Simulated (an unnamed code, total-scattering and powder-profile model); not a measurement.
## Reading a pair distribution function

The sample is crystalline Na3Sc. G(r) = 4πr[ρ(r) − ρ₀] is calculated in real space: each pair gives a Gaussian of variance (Ui + Uj)(1 − δ₂/r² + Qbroad²r²) and weight bi bj/⟨b⟩², damped by exp(−(Qdamp r)²/2) and cut at Qmax. Settings: neutron weights, Uiso Sc 0.0085, Na 0.01 Å², Qmax 35 Å⁻¹, Qdamp 0.02 Å⁻¹, Qbroad 0 Å⁻¹, δ₂ 2.5 Å², r up to 10.0 Å.

```text
 0.90  -0.35   1.00  -0.39   1.10  -0.43   1.20  -0.47
 1.30  -0.51   1.40  -0.54   1.50  -0.58   1.60  -0.62
 1.70  -0.66   1.80  -0.70   1.90  -0.74   2.00  -0.78
 2.10  -0.82   2.20  -0.85   2.30  -0.89   2.40  -0.93
 2.50  -0.97   2.60  -1.01   2.70  -1.05   2.80  -1.09
 2.90  -1.13   3.00  -1.16   3.10  -1.15   3.20  -0.73
 3.30   1.02   3.40   4.01   3.50   4.97   3.60   2.46
 3.70  -0.05   3.80  -0.31   3.90   1.21   4.00   2.48
 4.10   1.61   4.20  -0.27   4.30  -1.36   4.40  -1.67
 4.50  -1.74   4.60  -1.78   4.70  -1.82   4.80  -1.86
 4.90  -1.90   5.00  -1.93   5.10  -1.97   5.20  -2.00
 5.30  -1.93   5.40  -1.19   5.50   1.48   5.60   5.67
 5.70   6.97   5.80   3.55   5.90  -0.30   6.00  -1.95
 6.10  -2.31   6.20  -2.36   6.30  -2.17   6.40  -1.00
 6.50   2.17   6.60   6.00   6.70   6.62   6.80   4.03
 6.90   1.77   7.00   0.37   7.10  -1.12   7.20  -2.25
 7.30  -2.71   7.40  -2.83   7.50  -2.88   7.60  -2.91
 7.70  -2.82   7.80  -2.29   7.90  -1.03   8.00   0.08
 8.10  -0.37   8.20  -1.83   8.30  -2.80   8.40  -2.91
 8.50  -1.95   8.60   0.66   8.70   4.00   8.80   5.91
 8.90   5.95   9.00   4.30   9.10   1.07   9.20  -1.84
 9.30  -3.19   9.40  -3.50   9.50  -3.19   9.60  -1.47
 9.70   2.60   9.80   6.35   9.90   5.22  10.00   0.71
```
(pairs of r in Å and G in Å⁻²)

**Question.** Assign the peaks at low r and give the coordination.

| maximum (Å) | G (Å⁻²) | heaviest pairs near it |
| --- | --- | --- |
| 3.47 | 5.1 | Sc–Na 3.476 Å, 8 per Sc on average; Na–Na 3.476 Å, 5.3 per Na on average |
| 4.01 | 2.5 | Sc–Na 4.013 Å, 6 per Sc on average; Na–Na 4.013 Å, 4 per Na on average |

Weights bi bj/⟨b⟩² an atom pair: Sc–Sc 4.50, Sc–Na 1.33, Na–Na 0.39.

Below the shortest distance G follows −4πρ₀r with ρ₀ = 0.0309 Å⁻³, a slope of -0.389 Å⁻³. The cut at Qmax adds ripples of period 2π/Qmax = 0.18 Å.

The structure:

Space group Fm-3m (no. 225), a = 8.0266 Å.

| site | atom | x | y | z |
| --- | --- | --- | --- | --- |
| 4a | Sc | 0 | 0 | 0 |
| 4b | Na | 1/2 | 0 | 0 |
| 8c | Na | 1/4 | 1/4 | 3/4 |

The structure is made up (other elements in a known structure type) and was relaxed with DFT (PBE) in that symmetry; it need not be stable.

Cost of the run (unnamed code, cell relaxation, PBE, Na3Sc, 4 atoms, k-mesh 6×6×6, cutoff 420 eV): 3.8 s of wall time on 4 threads of Intel Xeon Platinum 8488C (Sapphire Rapids), shared host.

[Logs are printed without paths, hosts, clocks, repeated set-up lines and the standing remarks that a program may print on its own settings, such as how far it seeks lower states.]

[A formula made up here can match a known compound.]
